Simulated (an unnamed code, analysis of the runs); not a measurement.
# linear Co chain: one bond drawn out, part 3 of 5

Aim: how does the conductance of a linear Co chain fall as one bond is opened?

unnamed code; DFT PBE, plane waves, PAW; relaxation of a chain's period (the session's first sound run).

So far, conductance of the junction (G₀): step 4 (transmission between the leads, stretch of the bond -0.2 Å …) 2.33. Also conductance of the lead as this run defines it (G₀): step 3 (the perfect wire) 2.50.

### 5. The open system, stretch of the bond 0.3 Å, k-mesh 1×1×5

Level of this step: DFT PBE, plane waves, PAW; transmission of a junction in a chain (unnamed code).

The bond is now opened by 0.3 Å, the other bonds kept.

The cell differs from the one that the last finished run ended in (c 28.711 → 29.211 Å).

The input, input.yaml:

```yaml
crystal:
  lattice:
    - [7.5, 0.0, 0.0]
    - [0.0, 7.5, 0.0]
    - [0.0, 0.0, 29.2109491766]
  atoms:
    - { symbol: Co, position: [0.5, 0.5, 0.0], spin: 2.06 }
    - { symbol: Co, position: [0.5, 0.5, 0.076133068], spin: 2.06 }
    - { symbol: Co, position: [0.5, 0.5, 0.152266135], spin: 2.06 }
    - { symbol: Co, position: [0.5, 0.5, 0.228399203], spin: 2.06 }
    - { symbol: Co, position: [0.5, 0.5, 0.30453227], spin: 2.06 }
    - { symbol: Co, position: [0.5, 0.5, 0.380665338], spin: 2.06 }
    - { symbol: Co, position: [0.5, 0.5, 0.467068527], spin: 2.06 }
    - { symbol: Co, position: [0.5, 0.5, 0.543201595], spin: 2.06 }
    - { symbol: Co, position: [0.5, 0.5, 0.619334662], spin: 2.06 }
    - { symbol: Co, position: [0.5, 0.5, 0.69546773], spin: 2.06 }
    - { symbol: Co, position: [0.5, 0.5, 0.771600797], spin: 2.06 }
    - { symbol: Co, position: [0.5, 0.5, 0.847733865], spin: 2.06 }
    - { symbol: Co, position: [0.5, 0.5, 0.923866932], spin: 2.06 }
magnetization:
  spin_polarized: true
kpoints:
  mp_grid: { grid: [1, 1, 5] }
scf:
  occupations: { method: fermi_dirac, width: 0.05 }
hamiltonian:
  xc: pbe
output:
  transmission:
    e_range: [-2, 2]
    de: 0.035
    kmesh: [1, 1]
    reduced_basis: true
    leads: [[12, 0]]
  dos: { projected: true, e_range: [-4, 3] }
  write_potential: true
  write_density: true
  volumetric_format: npy
```

Run with:

```sh
dft run input.yaml --threads 4 --pin off --max-ram 8192MiB --backend cpu --events-out ev --progress --plain --runs-dir out
```

Numbers of over 12 decimals in the logs are rounded to 6 here.

The program printed:

```text
[...]
Crystal: 13 atoms, lattice volume = 1643.116 Å³
Basis set: ecut = 420 eV, 32177 PW (Γ)
Bands: 149, of which v1, the nominal top of the filled ones, is band 111 counted from 1 (110 counted from 0)
Symmetry: 16 space group operations
[...]
k-points: 3 of 5
[...]
Starting moments: Σ|m| = 26.78 μB on 13 of 13 sites
[...]
SCF iter   1: F=—  HF=-66586.116374 eV  |F-HF|=—  |Δ(HF+E_count)|=         —  Δρ=3.28e-2 (↑3.28e-2 ↓1.02e-2)  dr2=1.77e1  dr2_m=5.21e0  M=30.783 μB ∫|m|=30.899 μB  β_m=0.30  ethr=3.10e-3  ⟨swp⟩=7.8  Hψ=3952  notcnv=0  defer=4
[...]
SCF iter  23: F=-66599.967407 eV  HF=-66599.967407 eV  |F-HF|=4.96e-8  |Δ(HF+E_count)|=   2.04e-9  Δρ=1.74e-6 (↑7.64e-7 ↓1.74e-6)  dr2=5.45e-8  dr2_m=8.89e-9  M=29.317 μB ∫|m|=29.697 μB  ethr=4.37e-11  ⟨swp⟩=11.5  Hψ=3868  notcnv=0
SCF 1 converged in 23 iterations: F = -66599.967407 eV  dr2 = 5.45e-8
[...]
transmission: 74 of 444 steps passed
transmission: 111 of 444 steps passed
[...]
transmission: 444 of 444 steps passed
Symmetry: 8 space group operations
[...]
SCF iter  13: F=-66599.971745 eV  HF=-66599.971745 eV  |F-HF|=8.56e-9  |Δ(HF+E_count)|=  1.46e-11  Δρ=5.74e-7 (↑1.58e-7 ↓5.74e-7)  dr2=9.05e-9  dr2_m=9.23e-10  M=29.316 μB ∫|m|=29.696 μB  ethr=4.06e-12  ⟨swp⟩=1.0  Hψ=2453  notcnv=0
SCF 2 converged in 13 iterations: F = -66599.971745 eV  dr2 = 9.05e-9
[...]
SCF iter   2: F=-66599.971745 eV  HF=-66599.971745 eV  |F-HF|=3.29e-9  |Δ(HF+E_count)|=  4.95e-10  Δρ=2.50e-7 (↑7.34e-8 ↓2.50e-7)  dr2=3.62e-9  dr2_m=1.63e-10  M=29.316 μB ∫|m|=29.696 μB  ethr=4.08e-12  ⟨swp⟩=7.3  Hψ=2159  notcnv=0
SCF 3 converged in 2 iterations: F = -66599.971745 eV  dr2 = 3.62e-9
transmission: 74 of 444 steps passed
transmission: 111 of 444 steps passed
[...]
transmission: 444 of 444 steps passed
Symmetry: 4 space group operations
k-points: 3 of 5 (time reversal used)
[...]
SCF iter   4: F=—  HF=-66599.971495 eV  |F-HF|=—  |Δ(HF+E_count)|=   7.31e-3  Δρ=1.97e-4 (↑5.59e-5 ↓1.97e-4)  dr2=2.33e-3  dr2_m=1.14e-4  M=29.312 μB ∫|m|=29.693 μB  ethr=4.52e-7  ⟨swp⟩=1.0  Hψ=2493  notcnv=0
[...]
SCF converged after 2 iterations
[...]
Magnetization: 29.3160 μB (125.1580 up, 95.8420 down)
Absolute magnetization: 29.6967 μB (∫|ρ↑−ρ↓|, with the PAW one-centre terms)
[...]
Per-site moments (μB) at R_I (Å): [(2.070708, 0.917367), (2.077911, 0.917367), (2.078059, 0.917367), (2.060813, 0.917367), (2.101640, 0.917367), (2.099542, 0.917367), (2.099542, 0.917367), (2.101640, 0.917367), (2.060813, 0.917367), (2.078059, 0.917367), (2.077911, 0.917367), (2.070708, 0.917367), (2.079782, 0.917367)]
Free energy (F): -66599.971745 eV
[...]
Internal energy: -66599.861603 eV  (E = F + TS)
E sigma→0 (E₀):  -66599.916674 eV
Entropy (-TS):   -0.110142 eV (-8.472 meV/atom)
Fermi energy:    -2.414180 eV
[...]
--- Band table (eV; the first three rows and the last of 6) ---
  k-point 0 ↑: bands = [... 107 lower, -4.0578, -4.0437, -4.0390, -4.0370, -4.0272, -3.8786, -3.7775, -3.6802, ... 34 higher]
  k-point 1 ↑: bands = [... 107 lower, -4.0413, -4.0350, -4.0274, -4.0040, -4.0040, -3.9197, -3.7708, -3.7412, ... 34 higher]
  k-point 2 ↑: bands = [... 107 lower, -4.0331, -4.0284, -4.0280, -3.9849, -3.9203, -3.9203, -3.9001, -3.7921, ... 34 higher]
  k-point 2 ↓: bands = [... 107 lower, -1.8086, -1.7853, -1.7686, -1.7579, -1.7496, -1.7352, -1.7222, -1.7133, ... 34 higher]
--- Transmission ---
  basis      : 497 plane waves across, 37 finite elements along
  points     : 1, standing for a mesh of 1 x 1
[...]
filled         : 8.6 meV over the level at which it is neutral
    channels       : 1.000000e0 up, 4.000000e0 down
[...]
junction   : crystal 0 to crystal 0, -1.81 to 25.18 Å
    transmission   : 9.999984e-1 up, 3.201210e0 down
[...]
conductance    : 2.8946e14 S/m² at 300 K (2.8949e14 on every other energy)
[...]
resistance     : 4.5718e-8 Ω µm² beyond half of each lead's own
```

Elapsed: 24 min, on 4 threads of Arm Neoverse V1, shared host; peak memory 6 GiB; 1.5 h of CPU time.

This step gave:

- energy at zero smearing: -66599.9167 eV
- total moment: 29.32 μB
- absolute moment: 29.70 μB
- transmission at the energy nearest the Fermi level, spin up: 1.0000
- transmission at the energy nearest the Fermi level, spin down: 3.201
- step of the lead's Hamiltonian: 15.6 meV
- conductance of the lead as this run defines it: 2.502 G₀
- conductance of the junction: 2.101 G₀

Transmission against energy, zero at the Fermi level:

| energy (eV) | spin up | spin down |
| --- | --- | --- |
| -2.00 | 3.51 | 0.896 |
| -1.90 | 3.61 | 0.909 |
| -1.79 | 3.54 | 0.920 |
| -1.72 | 4.30 | 0.928 |
| -1.69 | 3.79 | 0.931 |
| -1.58 | 3.05 | 0.941 |
| -1.48 | 2.89 | 1.32 |
| -1.37 | 2.80 | 1.54 |
| -1.23 | 2.41 | 1.80 |
| -1.12 | 1.91 | 1.88 |
| -1.02 | 1.64 | 1.95 |
| -0.92 | 0.993 | 2.34 |
| -0.81 | 0.993 | 2.56 |
| -0.70 | 0.994 | 2.74 |
| -0.60 | 0.996 | 2.93 |
| -0.49 | 0.998 | 3.42 |
| -0.39 | 0.999 | 2.80 |
| -0.28 | 1.000 | 2.87 |
| -0.18 | 1.000 | 3.00 |
| -0.07 | 1.000 | 3.13 |
| -0.01 | 1.000 | 3.20 |
| 0.07 | 1.000 | 3.26 |
| 0.17 | 1.000 | 3.33 |
| 0.28 | 1.000 | 3.39 |
| 0.38 | 1.000 | 3.43 |
| 0.48 | 1.000 | 3.42 |
| 0.59 | 1.000 | 3.39 |
| 0.69 | 1.000 | 3.43 |
| 0.80 | 0.999 | 3.15 |
| 0.91 | 0.999 | 3.00 |
| 1.01 | 1.000 | 2.68 |
| 1.11 | 1.000 | 2.14 |
| 1.22 | 1.000 | 1.000 |
| 1.36 | 1.000 | 1.000 |
| 1.47 | 1.000 | 1.000 |
| 1.57 | 1.000 | 1.000 |
| 1.68 | 1.000 | 1.000 |
| 1.78 | 0.999 | 0.999 |
| 1.89 | 0.999 | 0.999 |
| 1.99 | 1.39 | 0.998 |

Projected DOS an atom over height of the atomic layer and energy from the Fermi level. Layers: Co Co Co Co Co Co Co Co Co Co Co Co Co (hydrogen named only where alone); broadened by a Gaussian of 0.15 eV, since few k-points sample the long cell.

Values in states/eV, 22 rows by 13 columns, each cell a mean:
```
0.44 0.41 0.38 0.32 0.25 0.25 0.32 0.38 0.41 0.44 0.46 0.46 0.46
1.26 1.30 1.31 1.00 0.79 0.79 1.00 1.31 1.30 1.26 1.27 1.23 1.27
2.20 2.32 2.75 2.18 2.37 2.37 2.18 2.75 2.32 2.20 2.38 2.24 2.38
3.14 3.04 3.06 3.49 3.34 3.34 3.49 3.06 3.04 3.14 3.18 3.23 3.18
1.61 1.50 1.22 1.86 1.78 1.78 1.86 1.22 1.50 1.61 1.45 1.40 1.45
0.96 1.03 0.86 0.84 1.30 1.30 0.84 0.86 1.03 0.96 0.85 1.04 0.85
0.99 1.22 1.23 0.80 1.52 1.52 0.80 1.23 1.22 0.99 1.26 1.03 1.26
2.52 2.62 2.81 2.10 2.99 2.99 2.10 2.81 2.62 2.52 2.68 2.53 2.68
3.41 3.09 3.20 3.39 3.44 3.44 3.39 3.20 3.09 3.41 3.15 3.34 3.15
2.40 2.52 2.24 2.30 2.01 2.01 2.30 2.24 2.52 2.40 2.42 2.47 2.42
2.77 2.80 2.74 2.85 2.14 2.14 2.85 2.74 2.80 2.77 2.59 2.72 2.59
2.97 2.96 3.58 3.46 2.84 2.84 3.46 3.58 2.96 2.97 3.35 3.08 3.35
4.41 4.34 4.22 4.05 4.30 4.30 4.05 4.22 4.34 4.41 4.41 4.09 4.41
2.42 2.48 2.19 2.69 3.04 3.04 2.69 2.19 2.48 2.42 2.33 2.56 2.33
1.46 1.53 1.62 1.38 1.97 1.97 1.38 1.62 1.53 1.46 1.55 1.51 1.55
1.63 1.43 1.81 1.00 1.81 1.81 1.00 1.81 1.43 1.63 1.52 1.67 1.52
3.06 3.16 3.10 2.51 3.17 3.17 2.51 3.10 3.16 3.06 3.20 3.07 3.20
2.75 2.70 2.12 3.50 3.00 3.00 3.50 2.12 2.70 2.75 2.42 2.71 2.42
1.70 1.61 1.80 2.46 1.46 1.46 2.46 1.80 1.61 1.70 1.77 1.77 1.77
1.30 1.45 1.34 1.31 0.74 0.74 1.31 1.34 1.45 1.30 1.21 1.33 1.21
0.55 0.57 0.41 0.42 0.35 0.35 0.42 0.41 0.57 0.55 0.50 0.56 0.50
0.40 0.20 0.15 0.34 0.31 0.31 0.34 0.15 0.20 0.40 0.29 0.14 0.29
```
Columns: height of the atomic layer (Å) from 2.22 to 29.2 (not evenly spaced); rows upwards: energy from the Fermi level (eV) from -3.98 to 1.47.

Site moment by atom:

| atom | site moment (μB) |
| --- | --- |
| Co1 | 2.07 |
| Co2 | 2.08 |
| Co3 | 2.08 |
| Co4 | 2.06 |
| Co5 | 2.10 |
| Co6 | 2.10 |
| Co7 | 2.10 |
| Co8 | 2.10 |
| Co9 | 2.06 |
| Co10 | 2.08 |
| Co11 | 2.08 |
| Co12 | 2.07 |
| Co13 | 2.08 |

The conductance is 2.10 G₀, with 1 spin-up and 4 spin-down channels open in the lead. The conductance is 0.90 times that of the last run that gave one. The lead's Hamiltonian steps by 15.6 meV, which the program lets pass, though it counts in the error estimate.

### 6. Landauer integrals

This step: Landauer integrals over the computed T(E), interpolated linearly between its energies (analysis of the runs above).

Conductance and thermopower are moments of T(E) over the thermal window; sliding the window along E stands for a gate that leaves T(E) rigid.

Numbers from this step:

```
conductance at 300 K, interpolated from T(E) : 2.101 G₀
thermopower at 300 K                         : -1.591 μV/K
Lorenz number over L0                        : 0.9973
spin polarisation of the transmission        : -52.44 %
```

T(E) held rigid; rough near sharp steps of T(E). Conductance at 300 K against shift of the leads' level:

| shift of the leads' level (eV) | conductance at 300 K (G₀) |
| --- | --- |
| -1.65 | 2.17 |
| -1.55 | 2.02 |
| -1.40 | 2.15 |
| -1.30 | 2.16 |
| -1.20 | 2.04 |
| -1.10 | 1.86 |
| -0.95 | 1.62 |
| -0.85 | 1.74 |
| -0.75 | 1.83 |
| -0.65 | 1.91 |
| -0.50 | 2.02 |
| -0.40 | 1.92 |
| -0.30 | 1.93 |
| -0.15 | 2.02 |
| -0.05 | 2.08 |
| 0.05 | 2.12 |
| 0.15 | 2.16 |
| 0.30 | 2.20 |
| 0.40 | 2.21 |
| 0.50 | 2.21 |
| 0.65 | 2.27 |
| 0.75 | 2.12 |
| 0.85 | 2.04 |
| 0.95 | 1.93 |
| 1.10 | 1.61 |
| 1.20 | 1.14 |
| 1.30 | 1.00 |
| 1.40 | 1.00 |
| 1.55 | 1.000 |
| 1.65 | 1.000 |

T(E) held rigid; rough near sharp steps of T(E). The thermopower at 300 K by shift of the leads' level:

| shift of the leads' level (eV) | thermopower at 300 K (μV/K) |
| --- | --- |
| -1.6 | 4.94 |
| -1.4 | -1.64 |
| -1.2 | 5.96 |
| -1.0 | 7.78 |
| -0.8 | -3.74 |
| -0.6 | -3.94 |
| -0.4 | 1.79 |
| -0.2 | -2.28 |
| 0.0 | -1.59 |
| 0.2 | -1.03 |
| 0.4 | -0.0990 |
| 0.6 | -2.49 |
| 0.8 | 2.53 |
| 1.0 | 7.01 |
| 1.2 | 22.8 |
| 1.4 | 0.0742 |
| 1.6 | 0.0115 |

The two levels move by half the bias each and T(E) is held rigid. The current from the zero-bias T(E) by bias:

| bias (V) | current from the zero-bias T(E) (μA) |
| --- | --- |
| 0.000 | 0 |
| 0.100 | 16.3 |
| 0.200 | 32.5 |
| 0.300 | 48.7 |
| 0.400 | 64.9 |
| 0.500 | 81.0 |
| 0.600 | 97.0 |
| 0.700 | 113 |
| 0.800 | 129 |
| 0.900 | 145 |
| 1.000 | 161 |
| 1.100 | 178 |
| 1.200 | 194 |
| 1.300 | 211 |
| 1.400 | 227 |
| 1.500 | 242 |
| 1.600 | 257 |
| 1.700 | 272 |
| 1.800 | 286 |
| 1.900 | 300 |
| 2.000 | 314 |

By hand, Mott's formula: S = −(π²k²T/3e) d ln T/dE, and π²k²T/3e = 7.33 μV/K × eV at 300 K. The computed T is 4.13 at -0.075 eV and 4.26 at +0.065 eV (both spins added), so d ln T/dE ≈ 0.219 per eV and S ≈ -1.61 μV/K, against -1.59 from the integrals.

The thermopower is -1.59 μV/K. The Lorenz ratio is 1.00, where the Wiedemann-Franz law gives 1. Moving the level by up to 0.1 eV either way gives -2.1 to -1.2 μV/K.

### 7. Transmission, stretch of the bond 0.7 Å, k-mesh 1×1×5

This step: DFT PBE, plane waves, PAW; transmission of a junction in a chain (unnamed code).

The bond is now opened by 0.7 Å, the other bonds kept.

The cell differs from the one that the last finished run ended in (c 29.211 → 29.611 Å).

input.yaml, the sections that differ from step 5:

```yaml
crystal:
  lattice:
    - [7.5, 0.0, 0.0]
    - [0.0, 7.5, 0.0]
    - [0.0, 0.0, 29.6109491766]
  atoms:
    - { symbol: Co, position: [0.5, 0.5, 0.0], spin: 2.06 }
    - { symbol: Co, position: [0.5, 0.5, 0.075104623], spin: 2.06 }
    - { symbol: Co, position: [0.5, 0.5, 0.150209246], spin: 2.06 }
    - { symbol: Co, position: [0.5, 0.5, 0.225313868], spin: 2.06 }
    - { symbol: Co, position: [0.5, 0.5, 0.300418491], spin: 2.06 }
    - { symbol: Co, position: [0.5, 0.5, 0.375523114], spin: 2.06 }
    - { symbol: Co, position: [0.5, 0.5, 0.474267641], spin: 2.06 }
    - { symbol: Co, position: [0.5, 0.5, 0.549372263], spin: 2.06 }
    - { symbol: Co, position: [0.5, 0.5, 0.624476886], spin: 2.06 }
    - { symbol: Co, position: [0.5, 0.5, 0.699581509], spin: 2.06 }
    - { symbol: Co, position: [0.5, 0.5, 0.774686132], spin: 2.06 }
    - { symbol: Co, position: [0.5, 0.5, 0.849790754], spin: 2.06 }
    - { symbol: Co, position: [0.5, 0.5, 0.924895377], spin: 2.06 }
# magnetization, kpoints, scf, hamiltonian, output: as in step 5
```

The program printed:

```text
Engine: dft, aarch64-unknown-linux-gnu
Pseudopotentials: kind: paw
Pseudopotential: Co, paw, valence charge 17, recommended cutoff 420 eV (normal), Co.paw
Functional definition: PBE
  parameter kappa = 0.804
  parameter beta = 0.066725
  exchange = pbe_x(kappa = kappa, mu = beta*pi^2/3)
  correlation = pbe_c(beta = beta)
Crystal: 13 atoms, lattice volume = 1665.616 Å³
Basis set: ecut = 420 eV, 32579 PW (Γ)
Bands: 149, of which v1, the nominal top of the filled ones, is band 111 counted from 1 (110 counted from 0)
Symmetry: 16 space group operations
Space group: P4/mmm (ITA 123), of the structure as read, at distance tolerance 1.2e-4 Å
Magnetic group: BNS 123.339 (UNI 999), of the structure as read, at distance tolerance 1.2e-4 Å
k-points: 3 of 5
Non-local potential: Co, projectors of the file, l = 0: 3, l = 1: 2, l = 2: 3, l = 3: 1
PAW form: soft (Blöchl's): semilocal exchange-correlation on the pseudo side does not see the compensation charge
PAW one-centre angular grid: Co, 590 points (default); XC on 64 Gauss nodes
Initial density: superposition of atomic densities (neutral atoms: chi_scale 0, normalization atom)
Starting moments: Σ|m| = 26.78 μB on 13 of 13 sites
Initial wavefunctions: pseudopotential atomic-orbital guess
Functional: x = pbe(κ = 0.804, μ = 0.219515), c = pbe(β = 0.066725)
SCF iter   1: F=—  HF=-66585.946000 eV  |F-HF|=—  |Δ(HF+E_count)|=         —  Δρ=3.29e-2 (↑3.29e-2 ↓1.02e-2)  dr2=1.90e1  dr2_m=5.25e0  M=30.843 μB ∫|m|=30.984 μB  β_m=0.30  ethr=3.10e-3  ⟨swp⟩=8.5  Hψ=4187  notcnv=0  defer=6
Mixer restart at iter 1: flushing history
preconditioner: auto → LDOS  [metal: Δε(μ)=0.038 eV  Ē_g=4.016 eV  σ=0.050 eV  W_gap=0.18  n_scr=222 (ndim 8)  ℏωp=9.8 eV  f_vac=0.695  D(μ)=45.31/eV (n_scr^D=304)]
spin=Collinear: LDOS preconditioning applied to the charge; magnetization (m = ρ↑ − ρ↓) channel mixes plain (no charge-response kernel on spin).
SCF iter   2: F=—  HF=-66590.777516 eV  |F-HF|=—  |Δ(HF+E_count)|=    4.83e0  Δρ=1.82e-2 (↑1.82e-2 ↓9.83e-3)  dr2=5.35e0  dr2_m=2.58e0  M=30.866 μB ∫|m|=31.078 μB  β_m=0.51  ethr=3.10e-3  ⟨swp⟩=3.0  Hψ=1572  notcnv=0  defer=88
SCF iter   3: F=—  HF=-66596.903397 eV  |F-HF|=—  |Δ(HF+E_count)|=    6.13e0  Δρ=2.71e-3 (↑2.71e-3 ↓1.78e-3)  dr2=2.58e-1  dr2_m=2.56e-2  M=29.914 μB ∫|m|=30.361 μB  β_m=0.54  ethr=2.42e-3  ⟨swp⟩=3.0  Hψ=1595  notcnv=0  defer=84
SCF iter   4: F=—  HF=-66597.845340 eV  |F-HF|=—  |Δ(HF+E_count)|=   9.42e-1  Δρ=1.82e-3 (↑1.82e-3 ↓1.56e-3)  dr2=2.49e-2  dr2_m=2.44e-2  M=29.558 μB ∫|m|=30.121 μB  β_m=0.69  ethr=1.17e-4  ⟨swp⟩=3.8  Hψ=1807  notcnv=0  defer=84
[...]
transmission: 444 of 444 steps passed
Symmetry: 8 space group operations
[...]
Starting moments: Σ|m| = 26.78 μB on 13 of 13 sites; this step starts from the density that it was given
[...]
spin=Collinear: LDOS preconditioning applied to the charge; magnetization (m = ρ↑ − ρ↓) channel mixes plain (no charge-response kernel on spin).
[...]
WARN: a lower state was seen and not reached: an SCF along what the orbitals of the run's state read of its open shells (or to have them read: on a GPU, or by another smearing), with 8 of the crystal's symmetry operations given up, led past a point 0.0910 eV below the state on which the run stood, and reached no state there
at 5 of the mixer's solves, the last at iteration 12, it left a direction of its history that read negative out of its fit and stepped the other way along it
WARN: The output density's exchange-correlation potential varies sharply where the density is thin. Do not read a vacuum level from v_tot or v_xc, or from such a field of the output density. On a cell that repeats whose density bears no net charge and no dipole along the vacuum's axis use v_es (v_loc + v_h of the components); under efield.dipole_correction with no amplitude use v_es + v_field, which holds any externa [...]
SCF converged after 27 iterations
Magnetization: 29.3801 μB (125.1900 up, 95.8100 down)
Absolute magnetization: 29.8650 μB (∫|ρ↑−ρ↓|, with the PAW one-centre terms)
Spin contamination: 0.1801 ħ² per cell (⟨S²⟩ above its minimum at these occupations)
Per-site moments (μB) at R_I (Å): [(2.062680, 0.917367), (2.076780, 0.917367), (2.078425, 0.917367), (2.051862, 0.917367), (2.117866, 0.917367), (2.119525, 0.917367), (2.119525, 0.917367), (2.117866, 0.917367), (2.051862, 0.917367), (2.078425, 0.917367), (2.076780, 0.917367), (2.062680, 0.917367), (2.082183, 0.917367)]
Free energy (F): -66599.553838 eV
Harris-Foulkes:  -66599.553838 eV  (|F-HF|=9.36e-9)
Internal energy: -66599.441648 eV  (E = F + TS)
E sigma→0 (E₀):  -66599.497743 eV
Entropy (-TS):   -0.112190 eV (-8.630 meV/atom)
Fermi energy:    -2.418470 eV
--- Per-component energies (eV) ---
  E_band       = -7736.899122
  E_kinetic    = 5850.302194
  E_local      = -92187.178581  (includes V_loc(G=0)·N_el)
  E_nonlocal   = 6041.425528
  E_hartree    = 40837.184098
  E_xc         = -2004.287063
  E_vxc        = -2579.890773  (∫ρ·V_xc dr)
  E_paw        = -19800.969937  (= ΣΔE_a)
  E_vpaw       = -6535.929353  (= ΣTr[D̂ρ^β])
  E_aug_tail   = 0.001050  (compensation charges beyond the density's cutoff)
  E_ewald      = -5335.918939
  E_smearing   = -0.112190  (= −TS)
  E_closure    = -0.000000  (closes the sum)
  Σ components = -66599.553838   (vs F -66599.553838, Δ=0.00e0)
--- Band table (eV; the first three rows and the last of 6) ---
  k-point 0 ↑: bands = [... 107 lower, -4.0663, -4.0485, -4.0471, -3.9514, -3.9299, -3.9128, -3.7771, -3.7452, ... 34 higher]
  k-point 1 ↑: bands = [... 107 lower, -4.0470, -4.0333, -4.0333, -3.9671, -3.9299, -3.9128, -3.7865, -3.7649, ... 34 higher]
  k-point 2 ↑: bands = [... 107 lower, -4.0361, -3.9934, -3.9875, -3.9875, -3.9299, -3.9128, -3.9090, -3.7984, ... 34 higher]
  k-point 2 ↓: bands = [... 107 lower, -1.8168, -1.8168, -1.8150, -1.7800, -1.7622, -1.7607, -1.7435, -1.7173, ... 34 higher]
```

Elapsed: 24 min, on 4 threads; peak memory 5.6 GiB.

The run was cut off at the time limit after its SCF cycle had converged; no result of it is taken.

(Part 3 of 5 ends here.)

[Logs are printed without paths, hosts, clocks, repeated set-up lines and the standing remarks that a program may print on its own settings, such as how far it seeks lower states.]

[Hosts, paths, dates, database ids (printed as entryN), source tags and the programs' standing remarks are cut or masked in the printed files.]
